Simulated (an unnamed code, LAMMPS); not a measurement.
# Glassy 67P2O5-33MgO (mol %) (80 atoms): cheaper and dearer calculations compared, part 3 of 3

Aim: see how far forces, energy, pressure and gap of glassy 67P2O5-33MgO (mol %) (80 atoms) move when the settings change, and what each change costs. A setting counts as converged where the r.m.s. difference of forces stays under 1 % of the r.m.s. force.

unnamed code; Kohn-Sham DFT, PBE, PAW (set soft_2), plane waves.

The cell: 20 P, 5 Mg and 55 O. The quench rate of 25 K/ps is orders of magnitude faster than experiment. The network of bonds at the start is that of the classical potential that made the cell. The Brillouin zone is sampled at Γ only, in a cell whose shortest periodic width is 11 Å.

So far. Step 7 (Functional HSE06): Forces differ from the reference by 356 meV/Å r.m.s., 21 % of their size; the pressure by -5.2 GPa and the gap by +1.8 eV. It took 2.3 min and 18 cycles; the reference's time can't be set against it, since the two runs asked for unlike analyses. Step 8 (Functional RPBE): Forces differ from the reference by 89 meV/Å r.m.s., 5.3 % of their size; the pressure by +2.6 GPa and the gap by +0.032 eV.

## Step 9: Cutoff 500 eV

The basis is enlarged, to see how much basis error the reference still holds. It goes from 420 to 500 eV.

This step: Kohn-Sham DFT, PBE, PAW (set soft_2), plane waves (unnamed code).

input.yaml reads:

```yaml
crystal:
  lattice:
    - [10.7052, 0.0, 0.0]
    - [0.0, 10.7052, 0.0]
    - [0.0, 0.0, 10.7052]
  atoms:
    [... the 80 atom lines of step 3 ...]
kpoints:
  mp_grid: { grid: [1, 1, 1] }
hamiltonian:
  xc: pbe
scf:
  occupations: { method: fixed }
output:
  forces: true
  stress: true
  populations: intrinsic
  dos:
    method: { smearing: { sigma: 0.08 } }
    de: 0.1
    projected: { site_lists: { Mg: [Mg], O: [O], P: [P] } }
  eigenvalues: true
basis:
  ecutwfc: "500 eV"
```

The run is started by

```bash
$ dft run input.yaml --threads 4 --pin off --max-ram 8192MiB --backend cpu --events-out ev --progress --plain --runs-dir out
```

Numbers of over 12 decimals in the logs are rounded to 6 here.

Output:

```text
[...]
Crystal: 80 atoms, lattice volume = 1226.830 Å³
Basis set: ecut = 500 eV, 31103 PW (Γ), exchange–correlation on 160×160×160 points (8 copies of the dense FFT grid, shifted against one another)
Bands: 320, of which v1, the nominal top of the filled ones, is band 240 counted from 1 (239 counted from 0)
Symmetry: 1 space group operations
[...]
k-points: 1
[...]
SCF iter   1: F=—  HF=-55963.826488 eV  |F-HF|=—  |Δ(HF+E_count)|=         —  Δρ=5.12e-3  dr2=4.94e-1  ethr=1.77e-3  ⟨swp⟩=6.0  Hψ=1302  notcnv=0  defer=77
[...]
SCF iter   9: F=—  HF=-55963.659754 eV  |F-HF|=—  |Δ(HF+E_count)|=   9.06e-7  Δρ=7.33e-6  dr2=5.79e-7  ethr=3.21e-10  ⟨swp⟩=3.0  Hψ=436  notcnv=0  defer=78
SCF iter  10: F=-55963.659753 eV  HF=-55963.659753 eV  |F-HF|=1.49e-9  |Δ(HF+E_count)|=   1.78e-8  Δρ=2.37e-6  dr2=6.66e-8  ethr=2.08e-11  ⟨swp⟩=21.0  Hψ=2724  notcnv=0
SCF 1 converged in 10 iterations: F = -55963.659753 eV  dr2 = 6.66e-8
[...]
SCF converged after 10 iterations
Free energy (F): -55963.659753 eV
[...]
Internal energy: -55963.659753 eV  (E = F + TS)
E sigma→0 (E₀):  -55963.659753 eV
Fermi energy:    3.058056 eV
[...]
Σ components = -55963.659753   (vs F -55963.659753, Δ=0.00e0)
--- Forces (eV/Å), atoms counted from 1 ---
  atom   1  P     -1.81349348    -0.60080689    -0.73165063
  atom   2  P      4.35181103    -4.17794803     1.15960365
  atom   3  P      0.43218633     2.07484729     0.64342229
  atom   4  P     -5.78068089    -2.83362230     0.86550464
[...]
atom  80  O      1.10060255    -0.41773357    -0.97574551
  max |Σ_I F_I| component: 3.19e-5 eV/Å
--- Stress (GPa, compression-positive) ---
        1.327255      -0.641991       0.964483
       -0.641992       0.375791      -0.836814
        0.964483      -0.836813       2.325083
  P = ⅓ Tr σ = 1.3427 GPa (13.427 kbar)
--- Band table (eV) ---
[...]
--- intrinsic populations: 80 sites ---
  site symbol       q [e]
     0      P      2.7850
     1      P      2.8036
     2      P      2.7805
[...]
79      O      7.0297
  spilling = 0.000000 (of n_electrons = 480.000000)
```

Wall time 13 s (4 threads of Intel Xeon 6975P-C (Granite Rapids), shared host); peak memory 1.8 GiB.

Forces differ from the reference by 1.2 meV/Å r.m.s., 0.069 % of their size, well within a tolerance of 1 %; the energy by -3.9 meV/atom and the pressure by +0.021 GPa.

## Step 10: What each setting buys

Each row is set against the plane-wave reference (Kohn-Sham DFT, PBE, PAW (set soft_2), plane waves; r.m.s. force component 1.70 eV/Å). Energies are set beside the reference only for runs with its functional, potentials and electron count. The program adds a Pulay correction for the finite basis to its stress, so pressure follows the cutoff otherwise than in a code without one. Times are for 4 threads of Intel Xeon 6975P-C (Granite Rapids), shared host. The reference's time includes ELF and grids, which some other runs skip.

```
                                 run  Δ force, r.m.s. (meV/Å)  share of r.m.s. force (%)  Δ energy (meV/atom)  Δ pressure (GPa)  Δ gap (eV)  cycles     time  host memory (GiB)
                           reference                        -                          -                    -                 -           -      10     12 s                1.4
norm-conserving potentials (1240 eV)                     14.1                      0.830                    -            0.0542     -0.0323      13     47 s                5.2
                   dispersion D3(BJ)                     9.03                      0.531                    -             -1.32           0      10     11 s                1.4
               support functions low                    0.953                     0.0561                -5.71             0.017     -8.0e-4      13  1.7 min                2.6
                    functional HSE06                      356                       21.0                    -             -5.20        1.80      18  2.3 min                3.3
                     functional RPBE                     89.3                       5.25                    -              2.60      0.0318      10    9.7 s                1.4
                       cutoff 500 eV                     1.18                     0.0692                -3.87            0.0214       0.001      10     13 s                1.8
```

## Step 11: The reference in detail

With the settings judged, the reference run is read for its physics.

Neighbours are counted within 2.02 Å (O-P), 2.73 Å (O-Mg).

Length of the force by element and coordination:

```
element  coordination  atoms  mean length of the force (eV/Å)  spread  least   most
     Mg           all      5                            0.979   0.539  0.180   1.65
     Mg             4      3                            0.580   0.287  0.180  0.842
     Mg             5      2                             1.58  0.0759   1.50   1.65
      O           all     55                             1.98    1.12  0.152   4.69
      O             1     10                             1.55    1.03  0.152   3.19
      O             2     43                             1.98    1.06  0.446   4.30
      O             3      2                             3.96   0.730   3.23   4.69
      P           all     20                             4.07    1.88   1.08   6.89
```

Intrinsic-atomic-orbital charges by element and coordination:

```
element  coordination  atoms  mean charge (e)  spread  least    most
     Mg           all      5             1.64  0.0058   1.63    1.65
     Mg             4      3             1.64  0.0075   1.63    1.65
     Mg             5      2             1.64  4.0e-4   1.64    1.64
      O           all     55           -0.954  0.0943  -1.14  -0.819
      O             1     10           -0.987  0.0645  -1.11  -0.856
      O             2     43           -0.939  0.0938  -1.14  -0.819
      O             3      2            -1.11  0.0069  -1.12   -1.10
      P           all     20             2.21  0.0353   2.16    2.28
```

States in the cell by windows of 1 eV, zero at the Fermi level; the larger projections on atomic orbitals stand beside the total:

```
from (eV)  to (eV)  total   O p  P p  O s
      -14      -13    8.0   5.0  1.4  0.8
      -13      -12   10.6   7.0  2.1  0.7
      -12      -11   12.5   8.8  3.0  0.3
      -11      -10    4.9   3.4  1.1  0.1
      -10       -9    2.0   1.4  0.4  0.1
       -9       -8   10.7   7.9  1.1  1.1
       -8       -7   35.3  27.5  3.0  3.1
       -7       -6   41.9  35.4  2.6  2.4
       -6       -5   37.7  33.1  1.7  1.7
       -5       -4   33.5  29.6  1.3  1.4
       -4       -3   42.5  38.6  1.7  1.0
       -3       -2   44.1  41.0  1.5  0.5
       -2       -1   23.8  22.3  0.8  0.2
       -1        0    9.8   9.4  0.2  0.0
        0        1    0.7   0.7  0.0  0.0
        1        2    1.9   0.2  0.3  0.5
        2        3    3.5   0.5  0.7  0.7
        3        4    7.6   1.0  1.6  1.4
        4        5   15.2   2.0  4.9  2.0
```

The curve was stored every 0.10 eV, coarse against its broadening of 0.08 eV, so these counts are rough.

With fixed occupations the program's Fermi level is the highest filled level; weight inside the gap is the broadening of levels at its edges.

Between -26 and -14 eV lie 122 more states.

The stored curve holds about 440 of the 480 electrons; the rest, give or take the few that broadening carries across the Fermi level, lie in deeper levels below its range.

The levels nearest the highest filled one (over half full), pooled over k-points and spins:

```
level less the highest filled one (eV)  occupation
                                -0.987           2
                                -0.955           2
                                -0.716           2
                                -0.616           2
                                -0.429           2
                                     0           2
                                  1.91           0
                                  2.91           0
                                  2.98           0
                                  3.36           0
                                  3.60           0
                                  3.78           0
```

Valence density in the ac plane at fractional y = 0.032, with atoms of P and Mg and O within 0.2 Å of it. It is the smooth field of the valence electrons, not physical close to the nuclei.

Ten steps, logarithmic in the rise over the least value, from '_' (0 e/Å³) to '@' (15 e/Å³), each cell a mean:
```
____........______________________::------::....____________
....______________________________..::--::..________________
....__________......______________........__________________
____________::--==--::..____..______________________________
__________..==****++--::::::::::..__________________________
__________..--****++==--------::..__________________________
::..________::--====--::--::::..______________________..::::
++--..________..::--------::..______________________..--++**
##==..__________..::==++==--..______________________..==##%%
**--..__________..::==**++==..______________________..==**##
--..____________..::==++++--..________________________::--==
..__________..::::::::----::..__________________________....
__________::==++++==--::::....________________________......
________..--**####++--::--------....__........________......
__________--**####++--::--++**++--::::::----::..____........
__________..--====::....--++**++==------==--::....====::..__
______________....______::--====----------::::..++@@@@**....
....______________________..::::------::........++@@@@**....
......______________________..::==++++--..____....====::....
......::::..________________..--**####++::....::--::..______
__..--++++==::________________--**####++----==++**==::..____
__::++####**--..______________..--++++==--==++**##++--..____
__::==**##++--..________________..::--::..--==++++==::______
__..::====--..____________________..----::::----::....______
```
Columns run along a (10.7 Å), rows up along c (10.7 Å). Atoms in or near the plane, at fractional coordinates: P at (0.67, 0.05), Mg at (0.86, 0.29), O at (0.25, 0.41), O at (0.97, 0.63), O at (0.13, 0.08), O at (0.59, 0.16).

ELF in the ac plane at fractional y = 0.032, with atoms of P and Mg and O within 0.2 Å of it. It is the smooth field of the valence electrons, not physical close to the nuclei.

Ten even steps from '_' (0.00) to '@' (0.85), each cell a mean:
```
........::::____________________::==++**==--::::::..______..
==--::__________________________::==**++--..____________::==
++++--..____::==++==::____________::====::____________..--++
--::..____--##@@@@%%++::__::==::____......______________..::
__________**@@@@%%@@##==::==####==..________________________
________..**@@@@%%@@%%====**####**::____________________....
**--..____==##%%%%%%::..::==++++--..________________::++####
@@##--____..::==++==::--==--....__________________..++%%@@@@
%%@@==__________..==%%@@@@**--________......______::**@@%%==
@@##--__________..==%%@@@@%%**..____..::::..______..++%%%%##
**--..____________::##@@@@%%++..____........________..==**##
..________::++++--::--****==..__________________________....
..______::##@@@@%%##++--::::::::____________________..::--::
--..____==@@@@##**@@##--==##%%##--....--++++==..____--++**++
::______==@@@@%%%%%%++::##@@@@@@**::--**%%%%##==____..--====
________..**@@@@@@##::::##@@%%@@##==**%%%%@@%%--__::::..____
::::..____..==++++::__..++%%%%%%++::++**####++..--====--__..
++==::..________________..::----==++==::::::..__--====--__--
++--..______________________..==%%@@%%**..____......::__..==
......--==--..______________--%%@@**##@@==..--####++::____::
__::**%%@@%%**::__________..++@@@@####@@++==##@@@@@@##::____
..++@@##**@@%%==__________..==##%%%%@@##::++@@%%%%@@%%==____
..++%%%%%%@@%%==____________..::::====..__::%%@@@@@@%%--____
__..==##%%%%++..__________________::==--....++**####==..____
```
Columns run along a (10.7 Å), rows up along c (10.7 Å). Atoms in or near the plane, at fractional coordinates: P at (0.67, 0.05), Mg at (0.86, 0.29), O at (0.25, 0.41), O at (0.97, 0.63), O at (0.13, 0.08), O at (0.59, 0.16).

Mean intrinsic-atomic-orbital charges: Mg +1.64, O -0.95, P +2.21 e.

## Step 12: Distances and neighbours

These statistics describe the geometry on which the runs were made.

Density 2.19 g/cm³, 15.34 Å³ an atom.

Pair distribution functions g(r), in bins of 0.2 Å:

```
r (Å)  total   O-O    O-P  O-Mg   P-P  P-Mg  Mg-Mg
 1.40   1.05  0.00   3.08  0.00  0.00  0.00   0.00
 1.60   4.09  0.00  11.91  0.00  0.00  0.00   0.00
 1.80   0.00  0.00   0.00  0.00  0.00  0.00   0.00
 2.00   0.38  0.00   0.00  4.38  0.00  0.00   0.00
 2.20   0.33  0.00   0.00  3.82  0.00  0.00   0.00
 2.40   1.34  2.79   0.00  0.30  0.00  0.00   0.00
 2.60   1.64  3.43   0.00  0.27  0.00  0.00   0.00
 2.80   0.19  0.24   0.06  0.21  0.30  0.00   4.89
 3.00   0.59  0.68   0.05  0.00  3.95  0.00   0.00
 3.20   0.89  0.89   0.51  0.52  2.23  3.29   0.00
 3.40   0.80  0.87   0.62  0.61  0.00  3.79   0.00
 3.60   0.83  0.62   1.23  0.70  0.00  1.54   0.00
 3.80   1.04  0.58   1.99  0.73  0.17  0.33   0.00
 4.00   1.19  0.87   1.81  1.32  0.45  0.61   0.00
 4.20   0.89  0.64   1.12  1.61  0.40  0.83   2.24
 4.40   1.17  1.22   0.87  2.49  1.13  0.51   0.00
 4.60   1.04  1.21   0.84  1.25  0.69  0.69   1.91
 4.80   1.19  1.26   1.13  0.77  1.58  1.28   0.00
 5.00   1.12  1.41   0.76  0.57  1.77  1.18   0.00
 5.20   1.00  1.02   0.93  0.79  1.35  1.45   0.00
```

Bonds by pair of elements; cutoffs follow the first minimum of g(r), held within bounds set by covalent radii, and pairs that aren't listed don't count as bonded:

```
pair A-B  cutoff (Å)  bonds  mean length (Å)  spread (Å)  shortest (Å)  B about A  A about B
     O-P        2.02     80             1.54       0.043          1.44       1.46          4
    O-Mg        2.73     22             2.12       0.145          1.95        0.4        4.4
```

How many atoms have how many bonded neighbours:

```
element  mean   1   2  3   4  5
     Mg   4.4   0   0  0   3  2
      O  1.85  10  43  2   0  0
      P     4   0   0  0  20  0
```

Oxygen atoms by the number of network formers (Si, P, Ge, B, Al, As, Ga) bound to them:

```
network formers bound to O  O atoms  per cent
                         0        0         0
                         1       30      54.5
                         2       25      45.5
```

Network units: each former by its oxygen neighbours and how many of them bridge to another former:

```
former  O neighbours  bridging O  atoms
     P             4           1      1
     P             4           2      8
     P             4           3     11
```

For some of the pairs, g(r) has its first main peak near 2.5 Å (O-O), 1.5 Å (O-P), 2.1 Å (O-Mg), 3.1 Å (P-P) and 3.4 Å (P-Mg). Counting bonds as in the table, 60 % of Mg atoms have 4, 78 % of O atoms have 2 and all P atoms have 4 bonded neighbours. 46 % of the oxygens bridge two formers (P) and 54 % are non-bridging. The commonest P unit has 4 oxygens, 3 of them shared with other formers (11 of 20 atoms).

The surroundings of P13, which bears the longest force, nearest first, numbered as they follow in the input and with coordinates relative to it.

```
atom      x      y      z  distance (Å)  bonds  intrinsic-atomic-orbital charge (e)     Fx     Fy  Fz (eV/Å)
 P13   0.00   0.00   0.00          0.00      4                                 2.22   0.61   5.29      -4.38
 O35  -0.42   0.02   1.44          1.50      2                                -0.85  -0.51  -3.11       2.40
 O40  -0.05   1.48  -0.39          1.53      2                                -0.99   0.43  -2.11      -0.09
 O46  -0.80  -0.90  -1.00          1.56      2                                -0.86  -0.38   0.38       2.22
 O29   1.46  -0.61  -0.09          1.59      2                                -0.85   1.43   0.20      -0.51
  P5  -0.49   0.94   2.74          2.94      4                                 2.16  -4.15   4.02       2.01
 P10  -1.03  -1.80  -2.30          3.10      4                                 2.17   0.65   0.60      -4.22
 P14   2.78  -1.44   0.06          3.13      4                                 2.21  -0.23  -2.92       2.39
```

The column of bonds counts only the pairs O-P within 2.02 Å, O-Mg within 2.73 Å; other neighbours, such as metal atoms beside each other in a compound, aren't counted, and periodic images can show an atom twice.

## Step 13: What came out

```
free energy per atom                             : -699.5419 eV/atom
pressure                                         : 1.321 GPa
r.m.s. force component                           : 1.699 eV/Å
gap (highest filled to lowest empty level) : 1.909 eV
wall time of the 7 DFT runs                      : 5.6 min
```

In words: Tightening the reference moves its forces by 0.069 % with a cutoff of 500 eV, within the tolerance. No finished run tests a denser k-mesh on its own, so convergence there is open. Of the other numerical variants, support functions low (0.056 %) stays within 1 % of the reference. Among the changes of functional, dispersion, potentials or spin set against this reference, functional HSE06 moves the forces most, by 356 meV/Å r.m.s. (21 %). At 80 atoms the run with support functions low takes roughly 8.6 times the time of plane waves (whose run also made extra analyses, so the like-for-like ratio is larger), in 13 SCF cycles against 10. Differences between support functions and plane waves include what basis error the plane-wave run still has. The gap changes by +1.80 eV with HSE06.

The highest filled and lowest empty levels differ by 1.91 eV (at Γ alone); a semilocal functional tends to put such gaps too low. In a disordered cell it changes from sample to sample, and tail or defect levels can set it. Counting bonds as in the table, 60 % of Mg atoms have 4, 78 % of O atoms have 2 and all P atoms have 4 bonded neighbours. 46 % of the oxygens bridge two formers (P) and 54 % are non-bridging.

**Limits.** The force components of 1.7 eV/Å r.m.s. reflect the temperature of the frame as well as the gap between the generating potential and DFT. The pressure of a single frame lacks the kinetic term.

[Logs are printed without paths, hosts, clocks, repeated set-up lines and the standing remarks that a program may print on its own settings, such as how far it seeks lower states.]

[Hosts, paths, dates, database ids (printed as entryN), source tags and the programs' standing remarks are cut or masked in the printed files.]
